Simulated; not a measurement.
## The black phosphorene bilayer (AB) under a gate

Wanted: Fermi level and gate voltage of the black phosphorene bilayer (AB) as it is charged.

Main program and level: unnamed code; plane-wave DFT, PBE-D3(BJ), built-in PAW.

Report form: the programs' logs are mostly left out.

## Step 1: Set-up

The cell holds 8 atoms: 8 P. Cell: a = 4.620 Å, b = 3.300 Å, c = 46.380 Å, α = 90.0°, β = 90.0°, γ = 90.0°. Regions: layer 1: black phosphorene, 4 atoms (4 P); layer 2: black phosphorene, 4 atoms (4 P). Vacuum lies along c.

## Step 2: Relaxing the slab

The starting cell is a guess, so the in-plane lattice and the atoms are relaxed first, with the slab cut off from its images along the normal.

Input file input.yaml:

```yaml
crystal:
  lattice:
    - [4.62, 0.0, 0.0]
    - [0.0, 3.3, 0.0]
    - [0.0, 0.0, 46.380000001]
  atoms:
    - { symbol: P, position: [0.09, 0.0, 0.4172056921] }
    - { symbol: P, position: [0.41, 0.5, 0.4193617939] }
    - { symbol: P, position: [0.91, 0.0, 0.4655023717] }
    - { symbol: P, position: [0.59, 0.5, 0.46334627] }
    - { symbol: P, position: [0.09, 0.5, 0.5344976283] }
    - { symbol: P, position: [0.41, 0.0, 0.53665373] }
    - { symbol: P, position: [0.91, 0.5, 0.5827943079] }
    - { symbol: P, position: [0.59, 0.0, 0.5806382061] }
  periodic: [true, true, false]
kpoints:
  mp_grid: { grid: [8, 10, 1] }
hamiltonian:
  xc: pbe
  dispersion: d3bj
scf:
  occupations: { method: fermi_dirac, width: 0.05 }
  convergence: { dr2_threshold: 1.0e-09 }
relax:
  f_tol: 0.004
  max_steps: 90
  cell: {}
output:
  write_potential: true
  write_density: true
  volumetric_format: npy
```

On the command line:

```
dft run input.yaml --threads 8 --pin off --max-ram 12288MiB --backend cpu --events-out ev --progress --plain --runs-dir out
```

Wall time 69 s (8 threads of Arm Neoverse V1, shared host); peak memory 1.8 GiB; 8.9 min of CPU time.

The steps of the relaxation:

```
step  energy less that of the first step (eV)  largest force component (eV/Å)  volume (Å³)
   1                                   0.0000                          1.0746       707.11
   2                                  -0.1645                          0.4433       688.42
   3                                  -0.2764                          0.1755       680.87
   4                                  -0.2987                          0.2989       674.43
   5                                  -0.3333                          0.0839       655.45
   6                                  -0.3397                          0.0498       662.81
   7                                  -0.3402                          0.0140       662.65
   8                                  -0.3402                          0.0015       662.45
  9*                                  -0.3396                          0.0014       662.45
```

Relaxation steps marked * repeat the geometry before them on a plane-wave basis chosen anew for their cell, so energy and pressure can jump there.

The run keeps the 4 symmetry operations that it works with, so distortions that break them were not tested.

| cell as run | before | after | change |
| --- | --- | --- | --- |
| a (Å) | 4.620 | 4.320 | -6.5 % |
| b (Å) | 3.300 | 3.306 | +0.2 % |

The atoms that moved most (Å, along periodic axes as changes of fractional coordinates times the final cell, across vacuum about the mean position):

```csv
atom,dx,dy,dz,length
P4,-0.049,0.000,0.226,0.231
P6,0.049,0.000,-0.226,0.231
P7,0.046,0.000,-0.221,0.226
P1,-0.046,0.000,0.221,0.226
P5,-0.058,0.000,-0.125,0.138
P3,0.058,0.000,0.125,0.138
P2,0.055,0.000,0.121,0.133
P8,-0.055,0.000,-0.121,0.133
```

This step gave:

| Item | Value |
| --- | --- |
| energy at zero smearing | -6047.7459 eV |

The lattice constant a goes from 4.620 to 4.320 Å.

## Step 3: Gated layer, added electrons 0, start network

The slab is cut off from its images along the normal. A charged sheet stands for each gate, the layer takes the opposite charge, and a barrier ahead of the sheet keeps electrons from leaking to it. The uncharged case sets the zero; a dense mesh is needed because few carriers fill a small part of the zone.

The cell differs from the one that the last finished run ended in (c 46.380 → 44.938 Å).

Input file input.yaml:

```yaml
crystal:
  lattice:
    - [4.3201100817, 0.0, 0.0]
    - [0.0, 3.3061794211, 0.0]
    - [0.0, 0.0, 44.9381342723]
  atoms:
    - { symbol: P, position: [0.0794160271, 0.0, 0.4194655676] }
    - { symbol: P, position: [0.4226889962, 0.5, 0.4194774003] }
    - { symbol: P, position: [0.9233986119, 0.0, 0.4671880254] }
    - { symbol: P, position: [0.5786526742, 0.5, 0.4672020784] }
    - { symbol: P, position: [0.0766013881, 0.5, 0.5328119746] }
    - { symbol: P, position: [0.4213473258, 0.0, 0.5327979216] }
    - { symbol: P, position: [0.9205839729, 0.5, 0.5805344324] }
    - { symbol: P, position: [0.5773110038, 0.0, 0.5805225997] }
  periodic: [true, true, false]
  symmetry: { detect: true }
kpoints:
  mp_grid: { grid: [32, 44, 1] }
  band_path:
    path:
      - [0, 0, 0]
      - [0.5, 0, 0]
      - [0.5, 0.5, 0]
      - [0, 0, 0]
      - [0, 0.5, 0]
      - [0.5, 0.5, 0]
    npoints: 16
hamiltonian:
  xc: pbe
  dispersion: d3bj
scf:
  occupations: { method: fermi_dirac, width: 0.02585 }
  convergence: { dr2_threshold: 1.0e-10 }
output:
  forces: true
  eigenvalues: true
  dos: { projected: true, e_range: [-3, 3], de: 0.01 }
  write_potential: true
  write_density: true
  volumetric_format: npy
  elf: true
external_charges:
  - { charge: 0, barrier: 10, axis: 3, height: 28.588, sigma: 0.25 }
```

Elapsed: 3 min, on 8 threads; peak memory 5.2 GiB; 24 min of CPU time.

Numbers from this step:

| Property | Result |
| --- | --- |
| energy at zero smearing | -6047.6720 eV |
| gap along the path | 0.1309 eV |
| smallest direct gap along the path | 0.1309 eV |
| gap, the smaller of path and mesh | 0.1309 eV |
| potential beyond the upper barrier and gate, less the barrier, from the Fermi level | 4.032 eV |

Running mean over a fixed 2.7 Å (it still follows the layers) of the planar mean; beyond a gate it holds the 10 eV model barrier. Table of electron's electrostatic potential energy less the Fermi level by z:

```csv
z (Å),electron's electrostatic potential energy less the Fermi level (eV)
4,4.35
5,4.35
6,4.35
7,4.35
8,4.35
9,4.35
10,4.35
11,4.35
12,4.35
13,4.35
14,4.35
15,4.35
16,4.27
17,2.73
18,-4.04
19,-6.65
20,-9.82
21,-6.36
22,-4.42
23,-4.60
24,-6.49
25,-9.90
26,-6.50
27,-3.72
28,5.57
29,10.5
30,13.8
31,14.0
32,14.0
33,14.0
34,14.0
35,14.0
36,14.0
37,14.0
38,14.0
39,14.0
40,14.0
41,14.0
```

The density of states has structure finer than the step of the table below, so its rows give means over 0.2 eV, whole bins alone (the curve runs from -3 to 1.24 eV). Peaks (eV: height): -2.80: 4.42, -2.56: 4.40, -2.43: 5.61, -1.96: 6.64, -1.68: 5.19, -1.62: 6.02, 0.58: 4.18.

The density of states by energy, zero at the Fermi level of the run, which the smearing sets inside the gap; means over each step:

energy (eV), density of states (states/eV a cell) and a bar:
```
     -2.8       3.79 ###################
     -2.6       3.82 ###################
     -2.4       4.80 ########################
     -2.2       4.58 #######################
     -2.0       5.91 ##############################
     -1.8       4.79 ########################
     -1.6       4.75 ########################
     -1.4       3.00 ###############
     -1.2       2.28 ###########
     -1.0       1.79 #########
     -0.8       1.25 ######
     -0.6       0.61 ###
     -0.4       0.31 #
     -0.2       0.24 #
      0.0       0.03 
      0.2       0.58 ###
      0.4       1.17 ######
      0.6       3.33 #################
      0.8       3.45 #################
      1.0       3.53 ##################
```

Projected DOS per atom over height of the atomic layer and energy from the Fermi level. Layers: P2 P2 P2 P2 from below.

Values in states/eV, 22 rows by 4 columns, each cell a mean:
```
0.408 0.405 0.402 0.411
0.355 0.404 0.400 0.355
0.345 0.401 0.394 0.336
0.334 0.360 0.365 0.334
0.120 0.133 0.129 0.114
0.057 0.067 0.068 0.055
0.004 0.004 0.004 0.004
0.029 0.030 0.029 0.028
0.037 0.038 0.037 0.035
0.071 0.073 0.067 0.066
0.143 0.154 0.150 0.140
0.196 0.209 0.206 0.194
0.271 0.294 0.290 0.269
0.312 0.311 0.309 0.307
0.562 0.570 0.554 0.542
0.564 0.582 0.586 0.561
0.708 0.728 0.716 0.691
0.610 0.555 0.567 0.618
0.681 0.537 0.541 0.685
0.517 0.450 0.456 0.519
0.505 0.417 0.424 0.509
0.439 0.380 0.378 0.432
```
Columns: height of the atomic layer (Å) from 18.9 to 26.1 (not evenly spaced); rows upwards: energy from the Fermi level (eV) from -2.98 to 1.22.

Electronic bands along the path, in eV, zero at the Fermi level of the run, which the smearing sets inside the gap:

```
  point  band 17  band 18  band 19  band 20  band 21  band 22  band 23  band 24
      Γ    -2.35    -2.32    -1.05    -0.06     0.07     0.71     0.74     1.02
halfway    -2.53    -1.48    -1.08    -1.01     0.87     1.31     1.43     1.52
      X    -1.51    -1.51    -1.25    -1.25     1.42     1.43     1.46     1.48
halfway    -2.39    -2.39    -1.75    -1.75     1.98     2.00     2.62     2.62
      S    -2.13    -2.13    -2.11    -2.11     1.86     1.87     1.87     1.88
halfway    -2.48    -2.23    -1.87    -1.43     1.18     1.21     1.72     1.80
      Γ    -2.35    -2.32    -1.05    -0.06     0.07     0.71     0.74     1.02
halfway    -2.57    -2.05    -1.22    -1.03     0.41     0.56     1.02     1.53
      Y    -2.86    -2.86    -2.48    -2.48     0.69     0.69     0.77     0.77
halfway    -2.43    -2.43    -1.90    -1.90     1.20     1.20     1.49     1.49
      S    -2.13    -2.13    -2.11    -2.11     1.86     1.87     1.87     1.88
```

Force by atom:

| atom | x (eV/Å) | y (eV/Å) | z (eV/Å) | size |
| --- | --- | --- | --- | --- |
| P1 | 0.001 | 0.000 | -0.004 | 0.004 |
| P2 | -0.002 | 0.000 | -0.004 | 0.004 |
| P3 | -0.004 | 0.000 | 0.001 | 0.004 |
| P4 | 0.003 | 0.000 | 0.002 | 0.004 |
| P5 | -0.002 | 0.000 | 0.000 | 0.002 |
| P6 | 0.002 | 0.000 | -0.001 | 0.002 |
| P7 | 0.015 | 0.000 | -0.115 | 0.116 |
| P8 | -0.015 | 0.000 | -0.115 | 0.116 |

Valence density in the ca plane at fractional y = 0.000, with atoms of P within 0.2 Å of it. It is the smooth field of the valence electrons, not physical close to the nuclei.

Ten even steps from '0' (0.00 e/Å³) to '9' (0.76 e/Å³), each cell a mean:
```
00000001489888971385200000001121100000000000
00000000235444674574100000012344210000000000
00000000011112367752100111123677520000000000
00000000000001234321012354446745741000000000
00000000000000112110014898889712862000000000
00000000011110001100127944999968951000000000
00000000122321000000026722776677521000000000
00000000246642111100014777743222210000000000
00000001477774323221012466421111000000000000
00000002672277667752101223210000000000000000
00000002794499996895200111100011000000000000
```
Columns run along c (16.0 Å, from fractional 0.34 to 0.69 of the cell), rows up along a (4.3 Å). Atoms in or near the plane, at fractional coordinates: P at (0.42, 0.08), P at (0.47, 0.92), P at (0.53, 0.42), P at (0.58, 0.58).

Electrostatic potential energy in the ca plane at fractional y = 0.000, with atoms of P within 0.2 Å of it. With pseudopotentials it is smooth inside the atoms' cores, unlike the true potential.

Ten even steps from '0' (-70 eV) to '9' (10 eV), each cell a mean:
```
88888888763367510027888888888888888889999999
88888888887777620047888888888877888889999999
88888888888888764568888888887645688889999999
88888888888888887788888877776200378889999999
88888888888888888888887533575100278889999999
88888888888888888888886200266311478889999999
88888888888888888888886200267766788889999999
88888888876678888888887422578888888889999999
88888888742257888888888766788888888889999999
88888888620026775678888888888888888889999999
88888888620036630147888888888888888889999999
```
Columns run along c (16.0 Å, from fractional 0.34 to 0.69 of the cell; values clipped at the 3rd and 97th percentile), rows up along a (4.3 Å). Atoms in or near the plane, at fractional coordinates: P at (0.42, 0.08), P at (0.47, 0.92), P at (0.53, 0.42), P at (0.58, 0.58).

ELF in the ca plane at fractional y = 0.000, with atoms of P within 0.2 Å of it. It is the smooth field of the valence electrons, not physical close to the nuclei.

Values, 6 rows by 16 columns, each cell a mean:
```
0.00 0.11 0.71 0.92 0.75 0.49 0.37 0.45 0.05 0.05 0.22 0.26 0.06 0.01 0.00 0.00
0.00 0.01 0.11 0.32 0.22 0.46 0.47 0.16 0.47 0.39 0.49 0.45 0.40 0.05 0.00 0.00
0.00 0.00 0.01 0.06 0.05 0.15 0.15 0.26 0.89 0.71 0.62 0.35 0.85 0.24 0.00 0.00
0.00 0.00 0.04 0.22 0.27 0.06 0.05 0.29 0.53 0.34 0.75 0.88 0.81 0.18 0.00 0.00
0.00 0.03 0.32 0.48 0.48 0.38 0.52 0.16 0.43 0.50 0.24 0.33 0.16 0.01 0.00 0.00
0.00 0.16 0.78 0.54 0.47 0.76 0.82 0.44 0.12 0.19 0.05 0.06 0.02 0.00 0.00 0.00
```
Columns run along c (16.0 Å, from fractional 0.34 to 0.69 of the cell), rows up along a (4.3 Å). Atoms in or near the plane, at fractional coordinates: P at (0.42, 0.08), P at (0.47, 0.92), P at (0.53, 0.42), P at (0.58, 0.58).

The gap, the smaller of path and mesh, is 0.131 eV.

## Step 4: Gated layer, added electrons 1×10¹³ per cm², start atoms

input.yaml, the sections that differ from step 3:

```yaml
total_charge: -0.014283
kpoints:
  mp_grid: { grid: [32, 44, 1] }
output:
  forces: true
  eigenvalues: true
  write_potential: true
  write_density: true
  volumetric_format: npy
external_charges:
  - { charge: 0, barrier: 10, axis: 3, height: 28.588, sigma: 0.25 }
  - { charge: 0.014283, axis: 3, height: 30.088, sigma: 0.33 }
# crystal, hamiltonian, scf: as in step 3
```

It took 3.2 min on 8 threads; peak memory 5.3 GiB; 25 min of CPU time.

Numbers from this step:

| Quantity | Value |
| --- | --- |
| energy at zero smearing | -6047.7247 eV |
| potential beyond the upper barrier and gate, less the barrier, from the Fermi level | 3.397 eV |

Force by atom:

```
atom  x (eV/Å)  y (eV/Å)  z (eV/Å)   size
  P1     0.002     0.000    -0.009  0.009
  P2    -0.002     0.000    -0.009  0.009
  P3     0.001     0.000     0.006  0.007
  P4    -0.002     0.000     0.007  0.007
  P5    -0.011     0.000    -0.008  0.013
  P6     0.011     0.000    -0.009  0.014
  P7     0.013     0.000    -0.112  0.112
  P8    -0.012     0.000    -0.112  0.112
```

Against the uncharged case this takes +0.63 V.

## Step 5: Gated layer, added electrons -1×10¹³ per cm², start atoms

input.yaml, as its differences from that of step 4:

```diff
@@ -16,3 +16,3 @@
   symmetry: { detect: true }
-total_charge: -0.014283
+total_charge: 0.014283
 kpoints:
@@ -33,2 +33,2 @@
   - { charge: 0, barrier: 10, axis: 3, height: 28.588, sigma: 0.25 }
-  - { charge: 0.014283, axis: 3, height: 30.088, sigma: 0.33 }
+  - { charge: -0.014283, axis: 3, height: 30.088, sigma: 0.33 }
```

Wall time 3.1 min (8 threads); peak memory 5.2 GiB.

Against the uncharged case this takes -0.68 V.

## Step 6: Gated layer, added electrons 3×10¹³ per cm², start atoms

input.yaml, as its differences from that of step 5:

```diff
@@ -16,3 +16,3 @@
   symmetry: { detect: true }
-total_charge: 0.014283
+total_charge: -0.042849
 kpoints:
@@ -33,2 +33,2 @@
   - { charge: 0, barrier: 10, axis: 3, height: 28.588, sigma: 0.25 }
-  - { charge: -0.014283, axis: 3, height: 30.088, sigma: 0.33 }
+  - { charge: 0.042849, axis: 3, height: 30.088, sigma: 0.33 }
```

Wall time 3.1 min (8 threads); peak memory 5.3 GiB; 25 min of CPU time.

Against the uncharged case this takes +1.74 V.

## Step 7: Gated layer, added electrons -3×10¹³ per cm², start atoms

input.yaml, as its differences from that of step 6:

```diff
@@ -16,3 +16,3 @@
   symmetry: { detect: true }
-total_charge: -0.042849
+total_charge: 0.042849
 kpoints:
@@ -33,2 +33,2 @@
   - { charge: 0, barrier: 10, axis: 3, height: 28.588, sigma: 0.25 }
-  - { charge: 0.042849, axis: 3, height: 30.088, sigma: 0.33 }
+  - { charge: -0.042849, axis: 3, height: 30.088, sigma: 0.33 }
```

Run time: 3.1 min. Hardware: 8 threads; peak memory 5.2 GiB.

Against the uncharged case this takes -1.86 V.

## Step 8: Gated layer, added electrons 10×10¹³ per cm²

input.yaml, the sections that differ from step 7:

```yaml
total_charge: -0.142831
kpoints:
  mp_grid: { grid: [32, 44, 1] }
  band_path:
    path:
      - [0, 0, 0]
      - [0.5, 0, 0]
      - [0.5, 0.5, 0]
      - [0, 0, 0]
      - [0, 0.5, 0]
      - [0.5, 0.5, 0]
    npoints: 16
output:
  forces: true
  eigenvalues: true
  dos: { projected: true, e_range: [-3, 3], de: 0.01 }
  write_potential: true
  write_density: true
  volumetric_format: npy
  elf: true
external_charges:
  - { charge: 0, barrier: 10, axis: 3, height: 28.588, sigma: 0.25 }
  - { charge: 0.142831, axis: 3, height: 30.088, sigma: 0.33 }
# crystal, hamiltonian, scf: as in step 7
```

The job ended after 3.3 min (8 threads; peak memory 5.3 GiB; 26 min of CPU time).

Against the uncharged case this takes +5.38 V.

## Step 9: Gated layer, added electrons -10×10¹³ per cm²

input.yaml, as its differences from that of step 8:

```diff
@@ -16,3 +16,3 @@
   symmetry: { detect: true }
-total_charge: -0.142831
+total_charge: 0.142831
 kpoints:
@@ -44,2 +44,2 @@
   - { charge: 0, barrier: 10, axis: 3, height: 28.588, sigma: 0.25 }
-  - { charge: 0.142831, axis: 3, height: 30.088, sigma: 0.33 }
+  - { charge: -0.142831, axis: 3, height: 30.088, sigma: 0.33 }
```

It took 3.3 min on 8 threads; peak memory 5.2 GiB; 27 min of CPU time.

Against the uncharged case this takes -5.86 V.

## Step 10: The series together

This step: plane-wave DFT, PBE-D3(BJ), built-in PAW; charging by gates.

The potential behind each gate is read from every run and counted from the uncharged case.

Voltage on the gate against the layer's Fermi level, from the uncharged case. The gate voltage by added electrons:

```
added electrons (10¹³ per cm²)  gate voltage (V)
                        -10.00             -5.86
                         -3.00             -1.86
                         -1.00            -0.675
                          0.00                 0
                          1.00             0.635
                          3.00              1.74
                         10.00              5.38
```

Charge step over voltage step between neighbouring densities. The total capacitance by added electrons:

```csv
added electrons (10¹³ per cm²),total capacitance (µF/cm²)
-6.50,2.80
-2.00,2.70
-0.50,2.37
0.50,2.52
2.00,2.91
6.50,3.08
```

Work function of the face away from the gate. Table of work function of the far face by added electrons:

| added electrons (1e13 /cm²) | work function of the far face (eV) |
| --- | --- |
| -10.00 | 4.69 |
| -3.00 | 4.54 |
| -1.00 | 4.47 |
| 0.00 | 4.35 |
| 1.00 | 4.27 |
| 3.00 | 4.26 |
| 10.00 | 4.26 |

By hand: 10¹³ electrons per cm² are 0.001 e/Å², which by Gauss's law end a field of 0.181 V/Å. At 10×10¹³ holes per cm² the field towards a gate is 1.810 V/Å, which over the 4 Å from the outer atoms would drop 7.24 V; the run needs 5.86 V.

(Part 1 of 2 ends here.)

[Logs are printed without paths, hosts, clocks, repeated set-up lines and the standing remarks that a program may print on its own settings, such as how far it seeks lower states.]

[Hosts, paths, dates, database ids (printed as entryN), source tags and the programs' standing remarks are cut or masked in the printed files.]

[Maps of the electrostatic potential energy from the program leave out the sawtooth potential of an applied field or a dipole correction, so their vacuum need not be flat; planar profiles and work functions include it.]
